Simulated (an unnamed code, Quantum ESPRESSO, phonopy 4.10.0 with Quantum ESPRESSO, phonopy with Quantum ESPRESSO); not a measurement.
# BaMo (Pm-3m): what a setting does to phonons from forces, part 2 of 2

Which setting is enough for the force constants of BaMo (Pm-3m)?

Quantum ESPRESSO 7.5; DFT PBE, plane waves, GBRV ultrasoft pseudopotentials (first level; the others are named where they enter).

So far, highest optical zone-centre mode (no LO-TO term) (cm⁻¹): step 5 (from forces to phonons, k mesh 13×13×13) 127; step 7 (k-mesh 4×4×4) 143.

The structure was built from a prototype and need not be the compound's stable phase.

### 10. Force constants by phonopy, k mesh 6×6×6

phonons.py reads:

```python
import numpy as np
import phonopy

ph = phonopy.load('phonopy_disp.yaml', produce_fc=False, is_nac=False)
f = np.load('forces.npy')
ph.forces = f - f.mean(axis=1, keepdims=True)
ph.produce_force_constants()
ph.symmetrize_force_constants()
ph.run_qpoints([[0, 0, 0]])
print('THz', np.round(ph.qpoints.frequencies[0], 3))
ph.set_irreps([0, 0, 0], degeneracy_tolerance=0.05)
ph.show_irreps()
```

Command:

```console
python phonons.py
```

The program printed:

```text
THz [-0.     0.     0.     3.676  3.676  3.676]

-------------------------------
  Irreducible representations
-------------------------------
q-point: [0. 0. 0.]
Point group: m-3m
Point group at q-point: m-3m

Original rotation matrices:

     1         2         3         4         5         6
 --------  --------  --------  --------  --------  --------
  1  0  0  -1  0  0   0 -1  0   0  1  0  -1  0  0   1  0  0
  0  1  0   0 -1  0   1  0  0  -1  0  0   0 -1  0   0  1  0
  0  0  1   0  0 -1   0  0  1   0  0 -1   0  0  1   0  0 -1

     7         8         9        10        11        12
 --------  --------  --------  --------  --------  --------
[...]
13        14        15        16        17        18
 --------  --------  --------  --------  --------  --------
[...]
37        38        39        40        41        42
[...]
43        44        45        46        47        48
[...]
Transformation matrix:

 1.000  0.000  0.000
 0.000  1.000  0.000
 0.000  0.000  1.000

[...]
C4        S4       C4^2       sgh       C2        sgd
[...]
C4^2       sgh       C2        sgd       C3        S6
[...]
C2        sgd       C3        S6        C4        S4
[...]
C3        S6        C2        sgd       C3        S6
[...]
C4        S4        C3        S6        C4        S4
[...]
C3        S6        C2        sgd       C3        S6
 --------  --------  --------  --------  --------  --------
[...]
C2        sgd       C3        S6        C4        S4
 --------  --------  --------  --------  --------  --------
[...]
0  0 -1   0  0  1   0  0 -1   0  0  1   0  0 -1   0  0  1
  0 -1  0   0  1  0  -1  0  0   1  0  0   0  1  0   0 -1  0

Character table:

  1 (   0.000): T1u
    ( 3,   0.0) ( 3, 180.0) ( 1,   0.0) ( 1, 180.0) ( 1, 180.0) ( 1,   0.0)
    ( 1,   0.0) ( 1, 180.0) ( 1, 180.0) ( 1,   0.0) ( 1, 180.0) ( 1,   0.0)
    ( 1, 180.0) ( 1,   0.0) ( 1, 180.0) ( 1,   0.0) ( 0,   0.0) ( 0,   0.0)
[...]
4 (   3.676): T1u
[...]
( 0,   0.0) ( 0,   0.0) ( 1, 180.0) ( 1,   0.0) ( 0,   0.0) ( 0,   0.0)
    ( 1, 180.0) ( 1,   0.0) ( 0,   0.0) ( 0,   0.0) ( 1,   0.0) ( 1, 180.0)
```

The highest optical mode goes from 127 cm⁻¹ in the first run to 123 cm⁻¹ in the same cell.

### 11. The two compared: Quantum ESPRESSO PBE GBRV ultrasoft 40 (own cell), k 13x13x13 and Quantum ESPRESSO PBE GBRV ultrasoft 40, k 6x6x6

Worked out from the results:

| Item | Value |
| --- | --- |
| root-mean-square difference | 4.29 cm⁻¹ |
| largest difference | 4.29 cm⁻¹ |

Optical modes, paired by symmetry label. Frequencies side by side, by row:

| q (reciprocal lattice) | mode | Quantum ESPRESSO PBE GBRV ultrasoft 40 (own cell), k 13x13x13 (cm⁻¹) | Quantum ESPRESSO PBE GBRV ultrasoft 40, k 6x6x6 (cm⁻¹) |
| --- | --- | --- | --- |
| 0 0 0 | 4 | 126.9 | 122.6 |
| 0 0 0 | 5 | 126.9 | 122.6 |
| 0 0 0 | 6 | 126.9 | 122.6 |

The largest difference on the solved modes is 4.3 cm⁻¹, 3.4 % of the first level's highest frequency, on a mode that goes from 127 to 123 cm⁻¹.

### 12. Displaced cells, k mesh 9×9×9

forces.py reads:

```python
import os
import numpy as np
from ase.io import read, write
from ase.calculators.espresso import Espresso, EspressoProfile
from glob import glob

def calculator(label):
    return Espresso(profile=EspressoProfile(command='mpirun -n 4 pw.x -nk 4', pseudo_dir=os.path.abspath('pseudo')), directory=label,
                    pseudopotentials={'Ba': 'Ba.upf', 'Mo': 'Mo.upf'}, kpts=(9, 9, 9),
                    input_data=dict(ecutwfc=40.0, ecutrho=240.0, occupations='smearing', smearing='fd', degauss=0.00735, conv_thr=1e-10,
                                    mixing_beta=0.7, electron_maxstep=200, tprnfor=True, tstress=False, disk_io='none'))

forces = []
for name in sorted(glob('POSCAR-*')):
    atoms = read(name, format='vasp')
    atoms.calc = calculator(name.replace('POSCAR', 'disp'))
    forces.append(atoms.get_forces())
    print(name, 'energy', round(atoms.get_potential_energy(), 6), 'eV  largest force', round(float(abs(forces[-1]).max()), 5), 'eV/A', flush=True)
np.save('forces.npy', np.array(forces))
```

POSCAR reads:

```
Ba Mo
 1.0000000000000000
     3.7425847999999982    0.0000000000000000    0.0000000000000000
     0.0000000000000000    3.7425847999999982    0.0000000000000000
     0.0000000000000000    0.0000000000000000    3.7425847999999982
 Ba  Mo 
   1   1
Direct
  0.0000000000000000  0.0000000000000000  0.0000000000000000
  0.5000000000000000  0.5000000000000000  0.5000000000000000
```

displace.py reads:

```python
import phonopy
from phonopy.interface.calculator import read_crystal_structure, write_supercells_with_displacements

cell, info = read_crystal_structure('POSCAR', interface_mode='vasp')
ph = phonopy.Phonopy(cell, supercell_matrix=[1, 1, 1], primitive_matrix='P')
ph.generate_displacements(distance=0.02)
write_supercells_with_displacements('vasp', ph.supercell, ph.supercells_with_displacements)
ph.save('phonopy_disp.yaml')
print(len(ph.supercells_with_displacements), 'displaced supercells of', len(ph.supercell), 'atoms')
```

Command:

```console
python displace.py
python forces.py
```

The program printed:

```text
POSCAR-001 energy -2848.418528 eV  largest force 0.06763 eV/A
POSCAR-002 energy -2848.418519 eV  largest force 0.06803 eV/A
```

The largest force component is 0.068 eV/Å.

### 13. Force constants by phonopy, k mesh 9×9×9

phonons.py is that of step 10.

Command:

```console
python phonons.py
```

The program printed:

```text
THz [0.    0.    0.    3.831 3.831 3.831]

-------------------------------
  Irreducible representations
-------------------------------
q-point: [0. 0. 0.]
Point group: m-3m
Point group at q-point: m-3m

Original rotation matrices:

     1         2         3         4         5         6
 --------  --------  --------  --------  --------  --------
  1  0  0  -1  0  0   0 -1  0   0  1  0  -1  0  0   1  0  0
  0  1  0   0 -1  0   1  0  0  -1  0  0   0 -1  0   0  1  0
  0  0  1   0  0 -1   0  0  1   0  0 -1   0  0  1   0  0 -1

     7         8         9        10        11        12
 --------  --------  --------  --------  --------  --------
[...]
13        14        15        16        17        18
 --------  --------  --------  --------  --------  --------
[...]
37        38        39        40        41        42
[...]
43        44        45        46        47        48
[...]
Transformation matrix:

 1.000  0.000  0.000
 0.000  1.000  0.000
 0.000  0.000  1.000

Rotation matrices after transformation matrix:

[...]
C4        S4       C4^2       sgh       C2        sgd
[...]
C4^2       sgh       C2        sgd       C3        S6
[...]
C2        sgd       C3        S6        C4        S4
[...]
C3        S6        C2        sgd       C3        S6
[...]
C4        S4        C3        S6        C4        S4
[...]
C3        S6        C2        sgd       C3        S6
 --------  --------  --------  --------  --------  --------
[...]
C2        sgd       C3        S6        C4        S4
 --------  --------  --------  --------  --------  --------
[...]
0  0 -1   0  0  1   0  0 -1   0  0  1   0  0 -1   0  0  1
  0 -1  0   0  1  0  -1  0  0   1  0  0   0  1  0   0 -1  0

Character table:

  1 (   0.000): T1u
    ( 3,   0.0) ( 3, 180.0) ( 1,   0.0) ( 1, 180.0) ( 1, 180.0) ( 1,   0.0)
    ( 1,   0.0) ( 1, 180.0) ( 1, 180.0) ( 1,   0.0) ( 1, 180.0) ( 1,   0.0)
    ( 1, 180.0) ( 1,   0.0) ( 1, 180.0) ( 1,   0.0) ( 0,   0.0) ( 0,   0.0)
[...]
4 (   3.831): T1u
[...]
( 0,   0.0) ( 0,   0.0) ( 1, 180.0) ( 1,   0.0) ( 0,   0.0) ( 0,   0.0)
    ( 1, 180.0) ( 1,   0.0) ( 0,   0.0) ( 0,   0.0) ( 1,   0.0) ( 1, 180.0)
```

The highest optical mode goes from 126.9 cm⁻¹ in the first run to 127.8 cm⁻¹ in the same cell.

### 14. Side by side: Quantum ESPRESSO PBE GBRV ultrasoft 40 (own cell), k 13x13x13 and Quantum ESPRESSO PBE GBRV ultrasoft 40, k 9x9x9

Modes are paired by rank here, not by symmetry.

Worked out from the results:

```yaml
root_mean_square_difference: 0.87 cm⁻¹
largest_difference: 0.87 cm⁻¹
```

Mode numbers are those of the first run; the acoustic modes at Γ are left out. Frequencies side by side, by row:

| q (reciprocal lattice) | mode | Quantum ESPRESSO PBE GBRV ultrasoft 40 (own cell), k 13x13x13 (cm⁻¹) | Quantum ESPRESSO PBE GBRV ultrasoft 40, k 9x9x9 (cm⁻¹) |
| --- | --- | --- | --- |
| 0 0 0 | 4 | 126.9 | 127.8 |
| 0 0 0 | 5 | 126.9 | 127.8 |
| 0 0 0 | 6 | 126.9 | 127.8 |

The largest difference on the solved modes is 0.87 cm⁻¹, 0.69 % of the first level's highest frequency.

### 15. Forces on displaced atoms, k mesh 12×12×12

forces.py: that of step 12 with these lines changed.

```diff
@@ -8,3 +8,3 @@
     return Espresso(profile=EspressoProfile(command='mpirun -n 4 pw.x -nk 4', pseudo_dir=os.path.abspath('pseudo')), directory=label,
-                    pseudopotentials={'Ba': 'Ba.upf', 'Mo': 'Mo.upf'}, kpts=(9, 9, 9),
+                    pseudopotentials={'Ba': 'Ba.upf', 'Mo': 'Mo.upf'}, kpts=(12, 12, 12),
                     input_data=dict(ecutwfc=40.0, ecutrho=240.0, occupations='smearing', smearing='fd', degauss=0.00735, conv_thr=1e-10,
```

POSCAR is that of step 12.

displace.py is that of step 12.

Command:

```console
python displace.py
python forces.py
```

The program printed:

```text
POSCAR-001 energy -2848.418156 eV  largest force 0.0669 eV/A
POSCAR-002 energy -2848.418147 eV  largest force 0.0673 eV/A
```

The largest force component is 0.067 eV/Å.

### 16. Force constants by phonopy, k mesh 12×12×12

phonons.py is that of step 13.

Command:

```console
python phonons.py
```

The program printed:

```text
THz [-0.    0.    0.    3.81  3.81  3.81]

-------------------------------
  Irreducible representations
-------------------------------
q-point: [0. 0. 0.]
Point group: m-3m
Point group at q-point: m-3m

Original rotation matrices:

     1         2         3         4         5         6
 --------  --------  --------  --------  --------  --------
  1  0  0  -1  0  0   0 -1  0   0  1  0  -1  0  0   1  0  0
  0  1  0   0 -1  0   1  0  0  -1  0  0   0 -1  0   0  1  0
  0  0  1   0  0 -1   0  0  1   0  0 -1   0  0  1   0  0 -1

     7         8         9        10        11        12
 --------  --------  --------  --------  --------  --------
[...]
13        14        15        16        17        18
 --------  --------  --------  --------  --------  --------
[...]
37        38        39        40        41        42
[...]
43        44        45        46        47        48
[...]
Transformation matrix:

 1.000  0.000  0.000
 0.000  1.000  0.000
 0.000  0.000  1.000

Rotation matrices after transformation matrix:

[...]
C4        S4       C4^2       sgh       C2        sgd
[...]
C4^2       sgh       C2        sgd       C3        S6
[...]
C2        sgd       C3        S6        C4        S4
[...]
C3        S6        C2        sgd       C3        S6
[...]
C4        S4        C3        S6        C4        S4
[...]
C3        S6        C2        sgd       C3        S6
 --------  --------  --------  --------  --------  --------
[...]
C2        sgd       C3        S6        C4        S4
 --------  --------  --------  --------  --------  --------
[...]
0  0 -1   0  0  1   0  0 -1   0  0  1   0  0 -1   0  0  1
  0 -1  0   0  1  0  -1  0  0   1  0  0   0  1  0   0 -1  0

Character table:

  1 (  -0.000): T1u
    ( 3,   0.0) ( 3, 180.0) ( 1,   0.0) ( 1, 180.0) ( 1, 180.0) ( 1,   0.0)
    ( 1,   0.0) ( 1, 180.0) ( 1, 180.0) ( 1,   0.0) ( 1, 180.0) ( 1,   0.0)
    ( 1, 180.0) ( 1,   0.0) ( 1, 180.0) ( 1,   0.0) ( 0,   0.0) ( 0,   0.0)
[...]
4 (   3.810): T1u
[...]
( 0,   0.0) ( 0,   0.0) ( 1, 180.0) ( 1,   0.0) ( 0,   0.0) ( 0,   0.0)
    ( 1, 180.0) ( 1,   0.0) ( 0,   0.0) ( 0,   0.0) ( 1,   0.0) ( 1, 180.0)
```

The highest optical mode goes from 126.9 cm⁻¹ in the first run to 127.1 cm⁻¹ in the same cell.

### 17. The two compared: Quantum ESPRESSO PBE GBRV ultrasoft 40 (own cell), k 13x13x13 and Quantum ESPRESSO PBE GBRV ultrasoft 40, k 12x12x12

Modes are paired by rank here, not by symmetry.

Numbers from this step:

```
root-mean-square difference : 0.18 cm⁻¹
largest difference          : 0.18 cm⁻¹
```

Mode numbers are those of the first run; the acoustic modes at Γ are left out. Frequencies side by side, by row:

| q (reciprocal lattice) | mode | Quantum ESPRESSO PBE GBRV ultrasoft 40 (own cell), k 13x13x13 (cm⁻¹) | Quantum ESPRESSO PBE GBRV ultrasoft 40, k 12x12x12 (cm⁻¹) |
| --- | --- | --- | --- |
| 0 0 0 | 4 | 126.9 | 127.1 |
| 0 0 0 | 5 | 126.9 | 127.1 |
| 0 0 0 | 6 | 126.9 | 127.1 |

The largest difference on the solved modes is 0.18 cm⁻¹, 0.14 % of the first level's highest frequency.

### 18. All levels side by side

Results are set side by side.

Optical modes at the zone centre, no LO-TO term. Levels:

| level | volume (Å³/atom) | highest (cm⁻¹) | median (cm⁻¹) | lowest optical (cm⁻¹) | imaginary modes |
| --- | --- | --- | --- | --- | --- |
| Quantum ESPRESSO PBE GBRV ultrasoft 40 (own cell), k 13x13x13 | 26.21 | 126.9 | 126.9 | 126.9 | 0 |
| Quantum ESPRESSO PBE GBRV ultrasoft 40, k 4x4x4 | 26.21 | 143 | 143 | 143 | 0 |
| Quantum ESPRESSO PBE GBRV ultrasoft 40, k 6x6x6 | 26.21 | 122.6 | 122.6 | 122.6 | 0 |
| Quantum ESPRESSO PBE GBRV ultrasoft 40, k 9x9x9 | 26.21 | 127.8 | 127.8 | 127.8 | 0 |
| Quantum ESPRESSO PBE GBRV ultrasoft 40, k 12x12x12 | 26.21 | 127.1 | 127.1 | 127.1 | 0 |

The highest mode spans 122.6 to 143.0 cm⁻¹ over the rows.

### 19. Results

| Item | Value |
| --- | --- |
| space group after relaxation | Pm-3m |
| highest and lowest optical mode, Quantum ESPRESSO PBE GBRV ultrasoft 40 (own cell), k 13x13x13 | 127 and 127 cm⁻¹ |
| highest and lowest optical mode, Quantum ESPRESSO PBE GBRV ultrasoft 40, k 4x4x4 | 143 and 143 cm⁻¹ |
| highest and lowest optical mode, Quantum ESPRESSO PBE GBRV ultrasoft 40, k 6x6x6 | 123 and 123 cm⁻¹ |
| highest and lowest optical mode, Quantum ESPRESSO PBE GBRV ultrasoft 40, k 9x9x9 | 128 and 128 cm⁻¹ |
| highest and lowest optical mode, Quantum ESPRESSO PBE GBRV ultrasoft 40, k 12x12x12 | 127 and 127 cm⁻¹ |
| highest optical zone-centre mode (no LO-TO term) (first level) | 126.9 cm⁻¹ |

In words: Of the settings tried, k 9x9x9 and k 12x12x12 hold all modes within 1 cm⁻¹ of the first run, whose highest mode lies at 127 cm⁻¹. With Quantum ESPRESSO PBE the optical modes of BaMo at the zone centre lie at 127 cm⁻¹, so it is stable at Γ. No row of the table has an imaginary mode at the zone centre; other wavevectors were not solved. Against the first run, k 12x12x12 comes nearest (0.2 cm⁻¹ at most) and k 4x4x4 is farthest (16.1 cm⁻¹). The first run is the reference of this series, not a converged limit; all members share its relaxed cell. These are harmonic frequencies at zero temperature: anharmonic shifts and linewidths and thermal expansion are left out. Spin-orbit coupling is left out, which can matter for the heavy elements here. In a metal the frequencies hang on the k mesh and the smearing, most of all near Kohn anomalies. The structure is a hypothetical one, built on a prototype.

[Host names and launcher messages were left out of these logs when they were recorded.]

[Logs are printed without paths, hosts, clocks, repeated set-up lines and the standing remarks that a program may print on its own settings, such as how far it seeks lower states.]

[Hosts, paths, dates, database ids (printed as entryN), source tags and the programs' standing remarks are cut or masked in the printed files.]
